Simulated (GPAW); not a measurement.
# 1T-PbSSe monolayer: work function by functional and basis, part 2 of 2

How far do functional and basis move the work function of 1T-PbSSe monolayer?

GPAW 26.7.0; GPAW, PAW setups; layer in a repeated cell with vacuum, relaxation of atoms and in-plane cell (the session's first sound run).

So far, upper work function (eV): step 3 (the slab's potential, PBE, GPAW) 6.26; step 6 (LDA) 6.49; step 7 (revPBE) 6.17; step 8 (GPAW, PAW setups) 6.66; step 9 (mode fd, grid spacing 0.18 Å, PBE, GPAW) 6.26.

## Step 10: Atomic orbitals: mode = "lcao"

Atom-centred orbitals end a few angstrom from the surface, which tests how much the density's tail matters.

run.py

```python
import json
import numpy as np
from ase import Atoms
from gpaw import GPAW

slab = Atoms(
    ['Se', 'Pb', 'S'],
    positions=[
        [1.96132, 1.13237, 7.00000],
        [-0.00000, 0.00000, 8.68540],
        [0.00000, 2.26472, 10.20889]],
    cell=[[3.92262, 0.0, 0.0], [-1.96131, 3.39709, 0.0], [0.0, 0.0, 17.2089]],
    pbc=[True, True, False])

slab.calc = GPAW(mode='lcao', basis='dzp', h=0.18, xc='PBE', kpts={'size': (9, 9, 1), 'gamma': True},
                 occupations={'name': 'fermi-dirac', 'width': 0.05}, nbands='120%',
                 convergence={'density': 1e-05}, maxiter=200,
                 poissonsolver={'dipolelayer': 'xy'},
                 symmetry={'tolerance': 1e-3}, txt='slab.txt')
result = {}
energy = slab.get_potential_energy()
fermi = slab.calc.get_fermi_level()
v = slab.calc.get_electrostatic_potential().mean((0, 1)) - fermi
n = slab.calc.get_pseudo_density().mean((0, 1))
L = slab.cell[2, 2]
z = np.arange(len(v)) * L / len(v)
low, high = slab.positions[:, 2].min(), slab.positions[:, 2].max()
below, above = np.interp([low - 4.8, high + 4.8], z, v)
slopes = [np.interp(x, z, np.gradient(v, z)) for x in (low - 4.8, high + 4.8)]
eps = np.array([[slab.calc.get_eigenvalues(k, s) for k in range(len(slab.calc.get_ibz_k_points()))]
                for s in range(slab.calc.get_number_of_spins())]) - fermi
top, bottom = eps[eps < 0].max(), eps[eps > 0].min()
dipole = slab.get_dipole_moment()[2]
print(f'energy {energy:.4f} eV, Fermi level {fermi:.4f} eV, dipole {dipole:.5f} e A')
print(f'potential 4.8 A off the faces, from the Fermi level: lower {below:.4f} eV, upper {above:.4f} eV')
print(f'slope of the potential there: lower {slopes[0]:.5f}, upper {slopes[1]:.5f} eV/A')
print(f'nearest levels on the mesh: {top:.4f} and {bottom:.4f} eV')
print('magnetic moment', round(slab.get_magnetic_moment(), 3))
result.update(energy=energy, fermi=fermi, dipole=dipole, below=below, above=above, slopes=slopes, edges=[top, bottom],
              z=z.tolist(), v=v.tolist(), n=n.tolist(), positions=slab.positions.tolist(),
              forces=slab.get_forces(apply_constraint=False).tolist(), moments=slab.get_magnetic_moments().tolist())
json.dump(result, open('result.json', 'w'))
```

The run is started by

```console
$ OMP_NUM_THREADS=1 OPENBLAS_NUM_THREADS=1 python run.py
```

The job ended after 21 s (1 thread of Arm Neoverse V2, shared host; peak memory 0.27 GiB).

This step gave:

```
dipole along the normal                    : -0.03087 e·Å
levels nearest the Fermi level on the mesh : -0.1762, 0.1721 eV from the Fermi level
upper work function                        : 6.120 eV
lower work function                        : 5.701 eV
```

Electrostatic potential energy of an electron (without an applied field's), less the Fermi level, planar mean against z:

z (Å), electrostatic potential energy of an electron (without an applied field's), less the Fermi level, planar mean (eV) and a bar from the least value:
```
      0.0        5.9 ##############################
      0.5        5.7 #############################
      1.0        5.7 #############################
      1.5        5.7 #############################
      2.0        5.7 #############################
      2.5        5.7 #############################
      3.0        5.7 #############################
      3.5        5.7 #############################
      4.0        5.7 #############################
      4.5        5.7 #############################
      5.0        5.7 #############################
      5.5        5.4 #############################
      6.0        3.9 ###########################
      6.5       -2.4 ##################
      7.0      -12.8 ###
      7.5       -4.7 ##############
      8.0       -4.5 ###############
      8.5      -14.6 
      9.0      -12.1 ####
      9.5       -3.7 ################
     10.0       -8.7 #########
     10.5       -5.4 #############
     11.0        3.3 ##########################
     11.5        5.6 #############################
     12.0        6.1 ##############################
     12.5        6.1 ##############################
     13.0        6.1 ##############################
     13.5        6.1 ##############################
     14.0        6.1 ##############################
     14.5        6.1 ##############################
     15.0        6.1 ##############################
     15.5        6.1 ##############################
     16.0        6.1 ##############################
     16.5        6.1 ##############################
     17.0        6.1 ##############################
```

The upper face's work function is 6.120 eV, against 6.264 eV in the first plane-wave PBE run at this geometry.

## Step 11: All levels side by side

Times are for 1 thread of Arm Neoverse V2, shared host. The series side by side:

| no. | run | upper work function (eV) | lower work function (eV) | time | memory (GiB) |
| --- | --- | --- | --- | --- | --- |
| 1 | pw | 6.264 | 5.902 | 20 s | 0.2 |
| 2 | RPBE | 6.177 | 5.805 | 20 s | 0.2 |
| 3 | optPBE vdW | 6.485 | 6.110 | 27 s | 0.37 |
| 4 | LDA | 6.489 | 6.161 | 19 s | 0.19 |
| 5 | revPBE | 6.171 | 5.804 | 20 s | 0.2 |
| 6 | vdW DF2 | 6.658 | 6.254 | 27 s | 0.37 |
| 7 | fd | 6.261 | 5.900 | 85 s | 0.5 |
| 8 | lcao | 6.120 | 5.701 | 21 s | 0.27 |

## Step 12: Side by side

Results and costs are gathered.

This step: comparison of work functions, dipole and cost (GPAW 26.7.0).

Ladder, by row:

| step | code | work function, upper (eV) | work function, lower (eV) | dipole (e Å) | wall time (s) | peak memory (GiB) | threads |
| --- | --- | --- | --- | --- | --- | --- | --- |
| pw | GPAW | 6.264 | 5.902 | -0.02659 | 20.01 | 0.2 | 1 |
| RPBE | GPAW | 6.177 | 5.805 | -0.02737 | 20.02 | 0.2 | 1 |
| optPBE-vdW | GPAW | 6.485 | 6.11 | -0.02762 | 27.46 | 0.37 | 1 |
| LDA | GPAW | 6.489 | 6.161 | -0.02412 | 19.26 | 0.19 | 1 |
| revPBE | GPAW | 6.171 | 5.804 | -0.02702 | 19.91 | 0.2 | 1 |
| vdW-DF2 | GPAW | 6.658 | 6.254 | -0.02977 | 27.25 | 0.37 | 1 |
| fd | GPAW | 6.261 | 5.9 | -0.0266 | 84.74 | 0.5 | 1 |
| lcao | GPAW | 6.12 | 5.701 | -0.03087 | 21.24 | 0.27 | 1 |

## Step 13: Summary of results

| Item | Value |
| --- | --- |
| work function, upper and lower face | 6.264 and 5.902 eV |
| dipole along the normal | -0.0266 e Å |

With plane waves and PBE the work function is 6.26 eV on the upper face and 5.90 eV on the lower. The two faces differ by 0.36 eV, the step that the slab's dipole makes (e p/(ε0 A) gives 0.36 eV), so the dipole layer is needed. Over the sound runs of the table the upper face's work function spans 6.120 (lcao) to 6.658 eV (vdW-DF2). Atomic orbitals miss the plane-wave value by -0.14 eV, since they describe the tail of the density in the vacuum poorly. The starting lattice was a guess from atomic radii; the relaxation moved it by 11 %. The relaxation of atoms and cell ran in a fully periodic cell without the dipole layer, so the atoms of this polar layer felt a small spurious field. The layer's cell and atoms come from the relaxation; spin-orbit coupling and temperature are left out.

[Logs are printed without paths, hosts, clocks, repeated set-up lines and the standing remarks that a program may print on its own settings, such as how far it seeks lower states.]

[Hosts, paths, dates, database ids (printed as entryN), source tags and the programs' standing remarks are cut or masked in the printed files.]
